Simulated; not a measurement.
## Simulated STM of Cu(111)-(√3×√3)R30°-P, fcc site

Wanted: filled- and empty-state images of Cu(111)-(√3×√3)R30°-P, fcc site.

Main program and level: unnamed code; plane-wave DFT, LDA, built-in PAW, in the first sound run; inputs show where later runs differ.

## Step 1: Starting point

The cell holds 13 atoms: 12 Cu and 1 P. Its edges and angles: a = 4.421 Å, b = 4.421 Å, c = 25.194 Å, α = 90.0°, β = 90.0°, γ = 60.0°. Vacuum lies along c.

As a file:

```cif
data_structure
_symmetry_space_group_name_H-M 'P 1'
_symmetry_Int_Tables_number 1
_cell_length_a 4.4213
_cell_length_b 4.4213
_cell_length_c 25.1940
_cell_angle_alpha 90.000
_cell_angle_beta 90.000
_cell_angle_gamma 60.000
_cell_volume 426.51
loop_
_atom_site_label
_atom_site_type_symbol
_atom_site_fract_x
_atom_site_fract_y
_atom_site_fract_z
_atom_site_occupancy
Cu1 Cu 0.00000 0.00000 0.33738 1
Cu2 Cu 0.33333 0.33333 0.33738 1
Cu3 Cu 0.66667 0.66667 0.33738 1
Cu4 Cu 0.00000 0.66667 0.42011 1
Cu5 Cu 0.33333 0.00000 0.42011 1
Cu6 Cu 0.66667 0.33333 0.42011 1
Cu7 Cu 0.00000 0.33333 0.50284 1
Cu8 Cu 0.33333 0.66667 0.50284 1
Cu9 Cu 0.66667 0.00000 0.50284 1
Cu10 Cu 0.00000 0.00000 0.58556 1
Cu11 Cu 0.33333 0.33333 0.58556 1
Cu12 Cu 0.66667 0.66667 0.58556 1
P13 P 0.33333 0.00000 0.66262 1
```

## Step 2: Relaxing the slab

The structure is relaxed first, because levels and dipoles at a surface follow the positions of the outer atoms.

input.yaml

```yaml
crystal:
  lattice:
    - [4.4213289857, 0.0, 0.0]
    - [2.2106644929, 3.8289832201, 0.0]
    - [0.0, 0.0, 25.1939832337]
  atoms:
    - { symbol: Cu, position: [0.0, 0.0, 0.3373821409] }
    - { symbol: Cu, position: [0.33333333, 0.33333333, 0.3373821409] }
    - { symbol: Cu, position: [0.66666667, 0.66666667, 0.3373821409] }
    - { symbol: Cu, position: [0.0, 0.66666667, 0.42010961] }
    - { symbol: Cu, position: [0.33333333, 0.0, 0.42010961] }
    - { symbol: Cu, position: [0.66666667, 0.33333333, 0.42010961] }
    - { symbol: Cu, position: [0.0, 0.33333333, 0.5028370792] }
    - { symbol: Cu, position: [0.33333333, 0.66666667, 0.5028370792] }
    - { symbol: Cu, position: [0.66666667, 0.0, 0.5028370792] }
    - { symbol: Cu, position: [0.0, 0.0, 0.5855645484] }
    - { symbol: Cu, position: [0.33333333, 0.33333333, 0.5855645484] }
    - { symbol: Cu, position: [0.66666667, 0.66666667, 0.5855645484] }
    - { symbol: P, position: [0.3333333333, 1.0, 0.6626178591] }
kpoints:
  mp_grid: { grid: [7, 7, 1] }
hamiltonian:
  xc: lda
scf:
  occupations: { method: fermi_dirac, width: 0.1 }
  convergence: { dr2_threshold: 1.0e-08 }
efield:
  axis: 3
  dipole_correction: true
  ramp_position: 0.97
  ramp_width: 0.06
relax:
  f_tol: 0.015
  max_steps: 90
  constraints: [{ sites: [0, 1, 2, 3, 4, 5] }]
output:
  write_potential: true
  write_density: true
  volumetric_format: npy
```

Run with:

```bash
dft run input.yaml --threads 4 --pin off --max-ram 6144MiB --backend cpu --events-out ev --progress --plain --runs-dir out
```

Numbers of over 12 decimals in the logs are rounded to 6 here.

Log:

```text
Engine: dft, x86_64-unknown-linux-gnu
Pseudopotentials: kind: paw
Pseudopotential: Cu, paw, valence charge 19, recommended cutoff 420 eV (normal), Cu.paw
Pseudopotential: P, paw, valence charge 5, recommended cutoff 420 eV (normal), P.paw
Functional definition: SPW92
  exchange = slater_x
  correlation = pw_c
Crystal: 13 atoms, lattice volume = 426.514 Å³
Basis set: ecut = 420 eV, 8395 PW (Γ)
Bands: 140, of which v1, the nominal top of the filled ones, is band 117 counted from 1 (116 counted from 0)
Symmetry: 6 space group operations
Space group: P31m (ITA 157), of the structure as read, at distance tolerance 7.5e-5 Å
k-points: 8 of 49 (time reversal used)
Non-local potential: Cu, projectors of the file, l = 0: 3, l = 1: 2, l = 2: 3, l = 3: 1
Non-local potential: P, projectors of the file, l = 0: 2, l = 1: 2, l = 2: 2
PAW form: soft (Blöchl's): semilocal exchange-correlation on the pseudo side does not see the compensation charge
PAW frozen core: Cu, regenerated for the run's functional, and the local potential with it (the file was generated under x = pbe(κ = 0.804, μ = 0.219515), c = pbe(β = 0.066725))
PAW frozen core: P, regenerated for the run's functional, and the local potential with it (the file was generated under x = pbe(κ = 0.804, μ = 0.219515), c = pbe(β = 0.066725))
PAW one-centre angular grid: Cu, 590 points (default); XC on 64 Gauss nodes
PAW one-centre angular grid: P, 110 points (default); XC on 64 Gauss nodes
Initial density: superposition of atomic densities (neutral atoms: chi_scale 0, normalization atom), corrected by the library's trained network
Initial wavefunctions: pseudopotential atomic-orbital guess
Functional: x = slater, c = lda
SCF iter   1: F=—  HF=-79390.176693 eV  |F-HF|=—  |Δ(HF+E_count)|=         —  Δρ=1.29e-2  dr2=1.61e0  ethr=1.77e-3  p=-0.077 e·Å  D=-3.28e-2 V/Å  ΔV_dip=0.83 eV  dr2_dipole=7.66e-1  V_vac-E_F(+/−)=5.79/4.97 eV  ⟨swp⟩=8.0  Hψ=4964  notcnv=0  defer=65
efield: sawtooth ramp at fractional position 0.9700 (set: `efield.ramp_position`, or a place that a band, a saddle search or an elastic batch's reference lends), width 0.0600; the density the first Hamiltonian is built on has a dipole p = -0.077 e·Å; the dipole correction subtracts the counter field D = -3.28e-2 V/Å, which shifts the + side's vacuum level by +0.83 eV against the − side's; the planar-averaged density in the ramp window peaks in size at 5.4e-5 e/Å³
preconditioner: auto → LDOS  [metal: Δε(μ)=0.015 eV  Ē_g=8.223 eV  σ=0.100 eV  W_gap=0.04  n_scr=108 (ndim 8)  ℏωp=21.0 eV  f_vac=0.582  D(μ)=6.47/eV (n_scr^D=18)  β→1.0]
SCF iter   2: F=—  HF=-79390.856783 eV  |F-HF|=—  |Δ(HF+E_count)|=   6.80e-1  Δρ=3.60e-2  dr2=3.00e0  ethr=6.91e-4  p=-0.036 e·Å  D=-1.55e-2 V/Å  ΔV_dip=0.39 eV  dr2_dipole=1.42e-2  V_vac-E_F(+/−)=5.63/5.24 eV  ⟨swp⟩=2.4  Hψ=2248  notcnv=0  defer=107
SCF iter   3: F=—  HF=-79390.365556 eV  |F-HF|=—  |Δ(HF+E_count)|=   4.91e-1  Δρ=2.20e-2  dr2=1.18e0  ethr=6.91e-4  p=-0.042 e·Å  D=-1.77e-2 V/Å  ΔV_dip=0.45 eV  dr2_dipole=2.84e-2  V_vac-E_F(+/−)=5.64/5.19 eV  ⟨swp⟩=2.4  Hψ=1837  notcnv=0  defer=107
SCF iter   4: F=—  HF=-79390.074504 eV  |F-HF|=—  |Δ(HF+E_count)|=   2.91e-1  Δρ=4.25e-3  dr2=4.81e-2  ethr=5.06e-4  p=-0.041 e·Å  D=-1.75e-2 V/Å  ΔV_dip=0.44 eV  dr2_dipole=2.74e-3  V_vac-E_F(+/−)=5.57/5.13 eV  ⟨swp⟩=2.1  Hψ=1607  notcnv=0  defer=107
SCF iter   5: F=—  HF=-79390.063425 eV  |F-HF|=—  |Δ(HF+E_count)|=   1.11e-2  Δρ=1.20e-3  dr2=7.59e-3  ethr=2.07e-5  p=-0.040 e·Å  D=-1.69e-2 V/Å  ΔV_dip=0.43 eV  dr2_dipole=1.54e-3  V_vac-E_F(+/−)=5.57/5.14 eV  ⟨swp⟩=3.0  Hψ=2429  notcnv=0  defer=107
SCF iter   6: F=—  HF=-79390.062575 eV  |F-HF|=—  |Δ(HF+E_count)|=   8.50e-4  Δρ=3.55e-4  dr2=8.04e-4  ethr=3.26e-6  p=-0.040 e·Å  D=-1.72e-2 V/Å  ΔV_dip=0.43 eV  dr2_dipole=5.21e-5  V_vac-E_F(+/−)=5.57/5.14 eV  ⟨swp⟩=2.0  Hψ=1446  notcnv=0  defer=107
SCF iter   7: F=—  HF=-79390.062583 eV  |F-HF|=—  |Δ(HF+E_count)|=   7.92e-6  Δρ=3.15e-4  dr2=4.11e-4  ethr=3.45e-7  p=-0.040 e·Å  D=-1.71e-2 V/Å  ΔV_dip=0.43 eV  dr2_dipole=2.05e-5  V_vac-E_F(+/−)=5.58/5.15 eV  ⟨swp⟩=2.0  Hψ=1527  notcnv=0  defer=107
SCF iter   8: F=—  HF=-79390.062534 eV  |F-HF|=—  |Δ(HF+E_count)|=   4.83e-5  Δρ=1.07e-4  dr2=4.99e-5  ethr=1.77e-7  p=-0.040 e·Å  D=-1.69e-2 V/Å  ΔV_dip=0.43 eV  dr2_dipole=4.52e-6  V_vac-E_F(+/−)=5.58/5.16 eV  ⟨swp⟩=2.0  Hψ=1513  notcnv=0  defer=107
SCF iter   9: F=—  HF=-79390.062519 eV  |F-HF|=—  |Δ(HF+E_count)|=   1.56e-5  Δρ=2.97e-5  dr2=8.24e-6  ethr=2.14e-8  p=-0.040 e·Å  D=-1.68e-2 V/Å  ΔV_dip=0.42 eV  dr2_dipole=9.96e-7  V_vac-E_F(+/−)=5.58/5.16 eV  ⟨swp⟩=2.1  Hψ=1560  notcnv=0  defer=107
SCF iter  10: F=—  HF=-79390.062911 eV  |F-HF|=—  |Δ(HF+E_count)|=   3.93e-4  Δρ=3.08e-5  dr2=4.98e-6  ethr=3.54e-9  p=-0.039 e·Å  D=-1.67e-2 V/Å  ΔV_dip=0.42 eV  dr2_dipole=9.82e-7  V_vac-E_F(+/−)=5.58/5.16 eV  ⟨swp⟩=2.0  Hψ=1546  notcnv=0  defer=107
SCF iter  11: F=—  HF=-79390.062913 eV  |F-HF|=—  |Δ(HF+E_count)|=   1.26e-6  Δρ=7.67e-6  dr2=2.80e-7  ethr=2.14e-9  p=-0.039 e·Å  D=-1.67e-2 V/Å  ΔV_dip=0.42 eV  dr2_dipole=3.47e-10  V_vac-E_F(+/−)=5.59/5.17 eV  ⟨swp⟩=2.1  Hψ=1453  notcnv=0  defer=107
SCF iter  12: F=—  HF=-79390.062913 eV  |F-HF|=—  |Δ(HF+E_count)|=   7.37e-8  Δρ=4.73e-6  dr2=8.93e-8  ethr=1.20e-10  p=-0.039 e·Å  D=-1.66e-2 V/Å  ΔV_dip=0.42 eV  dr2_dipole=1.40e-8  V_vac-E_F(+/−)=5.59/5.17 eV  ⟨swp⟩=2.8  Hψ=1837  notcnv=0  defer=107
SCF iter  13: F=—  HF=-79390.062913 eV  |F-HF|=—  |Δ(HF+E_count)|=   7.37e-8  Δρ=3.44e-6  dr2=3.84e-8  ethr=3.83e-11  p=-0.039 e·Å  D=-1.66e-2 V/Å  ΔV_dip=0.42 eV  dr2_dipole=2.96e-9  V_vac-E_F(+/−)=5.59/5.17 eV  ⟨swp⟩=2.0  Hψ=1511  notcnv=0  defer=107
SCF iter  14: F=-79390.062913 eV  HF=-79390.062913 eV  |F-HF|=3.27e-9  |Δ(HF+E_count)|=   8.64e-9  Δρ=1.55e-6  dr2=9.71e-9  ethr=4.29e-12  p=-0.039 e·Å  D=-1.66e-2 V/Å  ΔV_dip=0.42 eV  dr2_dipole=1.21e-9  V_vac-E_F(+/−)=5.59/5.17 eV  ⟨swp⟩=8.0  Hψ=7866  notcnv=0
SCF 1 converged in 14 iterations: F = -79390.062913 eV  dr2 = 9.71e-9
  greatest PAW one-centre occupation: 1.000 electrons in one spin orbital (limit 2), on the Cu atom at site 2 (counted from 0), in its partial waves of l = 0
relax step   1: F+E_penalty+E_count = -79390.06291283 eV  Δ(F+E_penalty+E_count) = +0.000e0 eV  max|allowed force component| = 2.968e0 eV/Å  Δτ_max = 0.0000 Å  (14 SCF iters, accepted)
Initial density: handed on by an earlier stage of this run
Initial wavefunctions: those handed on with the density
iter 1 solved again at ethr=5.77e-5 eV; its pass at ethr=3.10e-3 eV (dr2=1.34e-1 eV) is discarded
[...]
SCF iter   1: F=—  HF=-79390.882363 eV  |F-HF|=—  |Δ(HF+E_count)|=         —  Δρ=5.86e-4  dr2=7.10e-4  ethr=3.15e-6  p=-0.040 e·Å  D=-1.71e-2 V/Å  ΔV_dip=0.43 eV  dr2_dipole=7.94e-6  V_vac-E_F(+/−)=5.55/5.12 eV  ⟨swp⟩=3.0  Hψ=2518  notcnv=0  defer=114
efield: sawtooth ramp at fractional position 0.9700 (set: `efield.ramp_position`, or a place that a band, a saddle search or an elastic batch's reference lends), width 0.0600; the density the first Hamiltonian is built on has a dipole p = -0.040 e·Å; the dipole correction subtracts the counter field D = -1.71e-2 V/Å, which shifts the + side's vacuum level by +0.43 eV against the − side's; the planar-averaged density in the ramp window peaks in size at 6.7e-6 e/Å³
preconditioner: auto → LDOS  [metal: Δε(μ)=0.069 eV  Ē_g=8.598 eV  σ=0.100 eV  W_gap=0.17  n_scr=108 (ndim 8)  ℏωp=21.0 eV  f_vac=0.602  D(μ)=4.77/eV (n_scr^D=10)  β→1.0]
SCF iter   2: F=—  HF=-79390.882144 eV  |F-HF|=—  |Δ(HF+E_count)|=   2.19e-4  Δρ=2.88e-4  dr2=5.37e-4  ethr=3.05e-7  p=-0.041 e·Å  D=-1.73e-2 V/Å  ΔV_dip=0.44 eV  dr2_dipole=6.08e-5  V_vac-E_F(+/−)=5.56/5.12 eV  ⟨swp⟩=2.0  Hψ=2224  notcnv=0  defer=114
SCF iter   3: F=—  HF=-79390.882052 eV  |F-HF|=—  |Δ(HF+E_count)|=   9.22e-5  Δρ=2.30e-4  dr2=1.77e-4  ethr=2.30e-7  p=-0.041 e·Å  D=-1.72e-2 V/Å  ΔV_dip=0.43 eV  dr2_dipole=2.39e-5  V_vac-E_F(+/−)=5.56/5.12 eV  ⟨swp⟩=2.2  Hψ=1846  notcnv=0  defer=114
SCF iter   4: F=—  HF=-79390.882042 eV  |F-HF|=—  |Δ(HF+E_count)|=   1.01e-5  Δρ=8.75e-5  dr2=2.03e-5  ethr=7.58e-8  p=-0.041 e·Å  D=-1.73e-2 V/Å  ΔV_dip=0.43 eV  dr2_dipole=2.14e-7  V_vac-E_F(+/−)=5.56/5.12 eV  ⟨swp⟩=3.0  Hψ=2111  notcnv=0  defer=114
SCF iter   5: F=—  HF=-79390.882038 eV  |F-HF|=—  |Δ(HF+E_count)|=   3.98e-6  Δρ=3.44e-5  dr2=3.80e-6  ethr=8.69e-9  p=-0.041 e·Å  D=-1.73e-2 V/Å  ΔV_dip=0.44 eV  dr2_dipole=3.84e-8  V_vac-E_F(+/−)=5.56/5.12 eV  ⟨swp⟩=2.6  Hψ=1708  notcnv=0  defer=114
SCF iter   6: F=—  HF=-79390.882360 eV  |F-HF|=—  |Δ(HF+E_count)|=   3.22e-4  Δρ=1.43e-5  dr2=9.62e-7  ethr=1.63e-9  p=-0.041 e·Å  D=-1.73e-2 V/Å  ΔV_dip=0.44 eV  dr2_dipole=3.30e-9  V_vac-E_F(+/−)=5.56/5.12 eV  ⟨swp⟩=2.0  Hψ=1513  notcnv=0  defer=114
SCF iter   7: F=—  HF=-79390.882360 eV  |F-HF|=—  |Δ(HF+E_count)|=   1.20e-7  Δρ=8.41e-6  dr2=3.35e-7  ethr=4.13e-10  p=-0.041 e·Å  D=-1.73e-2 V/Å  ΔV_dip=0.43 eV  dr2_dipole=2.40e-9  V_vac-E_F(+/−)=5.56/5.12 eV  ⟨swp⟩=2.2  Hψ=1393  notcnv=0  defer=114
SCF iter   8: F=—  HF=-79390.882360 eV  |F-HF|=—  |Δ(HF+E_count)|=   1.30e-7  Δρ=3.33e-6  dr2=4.39e-8  ethr=1.44e-10  p=-0.041 e·Å  D=-1.73e-2 V/Å  ΔV_dip=0.43 eV  dr2_dipole=4.18e-10  V_vac-E_F(+/−)=5.56/5.12 eV  ⟨swp⟩=2.0  Hψ=1555  notcnv=0  defer=114
SCF iter   9: F=-79390.882360 eV  HF=-79390.882360 eV  |F-HF|=4.32e-8  |Δ(HF+E_count)|=   1.60e-8  Δρ=8.21e-7  dr2=3.56e-9  ethr=4.29e-12  p=-0.041 e·Å  D=-1.73e-2 V/Å  ΔV_dip=0.43 eV  dr2_dipole=1.94e-11  V_vac-E_F(+/−)=5.56/5.12 eV  ⟨swp⟩=8.1  Hψ=8034  notcnv=0
SCF 7 converged in 9 iterations: F = -79390.882360 eV  dr2 = 3.56e-9
  greatest PAW one-centre occupation: 1.000 electrons in one spin orbital (limit 2), on the Cu atom at site 1 (counted from 0), in its partial waves of l = 0
relax step   7: F+E_penalty+E_count = -79390.88236044 eV  Δ(F+E_penalty+E_count) = -4.956e-4 eV  max|allowed force component| = 1.560e-3 eV/Å  Δτ_max = 0.0105 Å  (9 SCF iters, accepted)
NSCF: frozen V_eff on 8 k-points
the band table was solved once a step of the walk had ended and its energy, with any forces and stress, was formed, with the checks that follow a solve (5540 applications of the Hamiltonian). They found nothing against the state; the energy, forces and stress were not computed again (output.eigenvalues in the input reference)
WARN: The output density's exchange-correlation potential varies sharply where the density is thin. Do not read a vacuum level from v_tot or v_xc, or from such a field of the output density. On a cell that repeats whose density bears no net charge and no dipole along the vacuum's axis use v_es (v_loc + v_h of the components); under efield.dipole_correction with no amplitude use v_es + v_field, which holds any externa [...]
SCF converged after 9 iterations
Free energy (F): -79390.882360 eV
Harris-Foulkes:  -79390.882360 eV  (|F-HF|=4.32e-8)
Internal energy: -79390.723262 eV  (E = F + TS)
E sigma→0 (E₀):  -79390.802811 eV
Entropy (-TS):   -0.159099 eV (-12.238 meV/atom)
Fermi energy:    2.415382 eV
Dipole field:    D = -0.017258 V/Å  (p = -0.040677 e·Å, saw-weighted, corrected)
Work function:   Φ+ = 5.5557 eV   Φ− = 5.1209 eV
Levels:          The Fermi level and band energies are counted from a zero that moves with the ramp; work functions are not
--- Per-component energies (eV) ---
  E_band       = -7577.902414
  E_kinetic    = 3677.237343
  E_local      = -608660.930766  (includes V_loc(G=0)·N_el)
  E_nonlocal   = 4764.851051
  E_hartree    = 299760.253233
  E_xc         = -1128.393440
  E_vxc        = -1444.984382  (∫ρ·V_xc dr)
  E_paw        = -19657.962964  (= ΣΔE_a)
  E_vpaw       = -5430.798735  (= ΣTr[D̂ρ^β])
  E_aug_tail   = 0.002554  (compensation charges beyond the density's cutoff)
  E_efield     = 0.000351  (sawtooth field / dipole correction)
  E_vefield    = -3.811952  (∫n·V_field dr)
  E_ewald      = 241848.706104
  E_core_change = 5.513272  (= ΣΔE_core)
  E_smearing   = -0.159099  (= −TS)
  E_closure    = 0.000000  (closes the sum)
  Σ components = -79390.882360   (vs F -79390.882360, Δ=0.00e0)
--- Forces (eV/Å), atoms counted from 1 ---
  atom   1  Cu     0.06175215    -0.00000000     0.48755039
  atom   2  Cu    -0.03087607    -0.05347893     0.48755039
  atom   3  Cu    -0.03087607     0.05347893     0.48755039
  atom   4  Cu    -0.00000000     0.00000000    -0.41679773
  atom   5  Cu    -0.00000000     0.00000000    -0.63145090
  atom   6  Cu    -0.00000000     0.00000000    -0.41679773
  atom   7  Cu     0.00002635    -0.00004564    -0.00078322
  atom   8  Cu     0.00002635     0.00004564    -0.00078322
  atom   9  Cu    -0.00005270     0.00000000    -0.00078322
  atom  10  Cu     0.00031509    -0.00000000     0.00155990
  atom  11  Cu    -0.00015754    -0.00027287     0.00155990
  atom  12  Cu    -0.00015754     0.00027287     0.00155990
  atom  13  P      0.00000000     0.00000000    -0.00035576
  max |Σ_I F_I| component: 4.21e-4 eV/Å
--- Band table (eV; the first three rows and the last of 8) ---
  k-point 0: bands = [... 113 lower, 2.3975, 2.4660, 2.4660, 4.6909, 5.5874, 5.6003, 5.6003, 5.9474, ... 19 higher]
  k-point 1: bands = [... 113 lower, 2.0613, 2.3896, 2.7029, 3.5041, 4.2127, 4.5206, 4.7363, 5.2910, ... 19 higher]
  k-point 2: bands = [... 113 lower, 1.7956, 2.0760, 2.2108, 2.8724, 3.0946, 3.5087, 3.7775, 4.1868, ... 19 higher]
  k-point 7: bands = [... 113 lower, 0.8838, 0.9086, 1.1241, 1.5690, 1.8095, 2.7693, 3.2799, 3.9850, ... 19 higher]
--- Relaxed structure (7 steps of the walk, 7 accepted, 0 SCFs on fresh bases) ---
  F+E_penalty+E_count = -79390.88236044 eV   max|allowed force component| = 1.560e-3 eV/Å
  atoms:
    - { symbol: Cu, position: [1.666666630917017e-9, 0, 0.337382] }
    - { symbol: Cu, position: [0.333333, 0.333333, 0.337382] }
    - { symbol: Cu, position: [0.666667, 0.666667, 0.337382] }
    - { symbol: Cu, position: [-1.1102230246251565e-16, 0.666667, 0.420110] }
    - { symbol: Cu, position: [0.333333, 0.0, 0.420110] }
    - { symbol: Cu, position: [0.666667, 0.333333, 0.420110] }
    - { symbol: Cu, position: [0.00251284, 0.330820, 0.498524] }
    - { symbol: Cu, position: [0.333333, 0.669180, 0.498524] }
    - { symbol: Cu, position: [0.664154, 9.684438203421137e-19, 0.498524] }
    - { symbol: Cu, position: [-0.022475, 2.1687976657172068e-18, 0.578088] }
    - { symbol: Cu, position: [0.333333, 0.355808, 0.578088] }
    - { symbol: Cu, position: [0.689141, 0.644192, 0.578088] }
    - { symbol: P, position: [0.333333, 1.000000, 0.637414] }
```

Wall time 72 s (4 threads of Intel Xeon at 2.60GHz (Ice Lake), shared host); peak memory 1.6 GiB; 4.5 min of CPU time.

Step by step:

| step | energy less that of the first step (eV) | largest force component (eV/Å) |
| --- | --- | --- |
| 1 | 0.0000 | 2.9678 |
| 2 | -0.4513 | 2.0675 |
| 3 | -0.6987 | 0.3268 |
| 4 | -0.7990 | 0.2476 |
| 5 | -0.8184 | 0.1256 |
| 6 | -0.8190 | 0.0489 |
| 7 | -0.8194 | 0.0016 |

The run keeps the 6 symmetry operations that it works with, so distortions that break them were not tested.

The atoms that moved most (Å):

| atom | dx | dy | dz | length |
| --- | --- | --- | --- | --- |
| P13 | 0.000 | 0.000 | -0.635 | 0.635 |
| Cu11 | 0.050 | 0.086 | -0.188 | 0.213 |
| Cu12 | 0.050 | -0.086 | -0.188 | 0.213 |
| Cu10 | -0.099 | 0.000 | -0.188 | 0.213 |
| Cu9 | -0.011 | 0.000 | -0.109 | 0.109 |
| Cu8 | 0.006 | 0.010 | -0.109 | 0.109 |
| Cu7 | 0.006 | -0.010 | -0.109 | 0.109 |

This step gave:

- energy at zero smearing: -79390.8028 eV
- work function, upper face: 5.556 eV
- work function, lower face: 5.121 eV
- dipole along the normal: -0.04068 e·Å
- step between the vacuum levels: 0.4348 eV

The relaxation took 7 steps and lowered the energy by 0.82 eV; the largest force on the free atoms ends at 0.0016 eV/Å.

The work function of the upper face is 5.56 eV.

(Part 1 of 3 ends here.)

[Logs are printed without paths, hosts, clocks, repeated set-up lines and the standing remarks that a program may print on its own settings, such as how far it seeks lower states.]

[Hosts, paths, dates, database ids (printed as entryN), source tags and the programs' standing remarks are cut or masked in the printed files.]
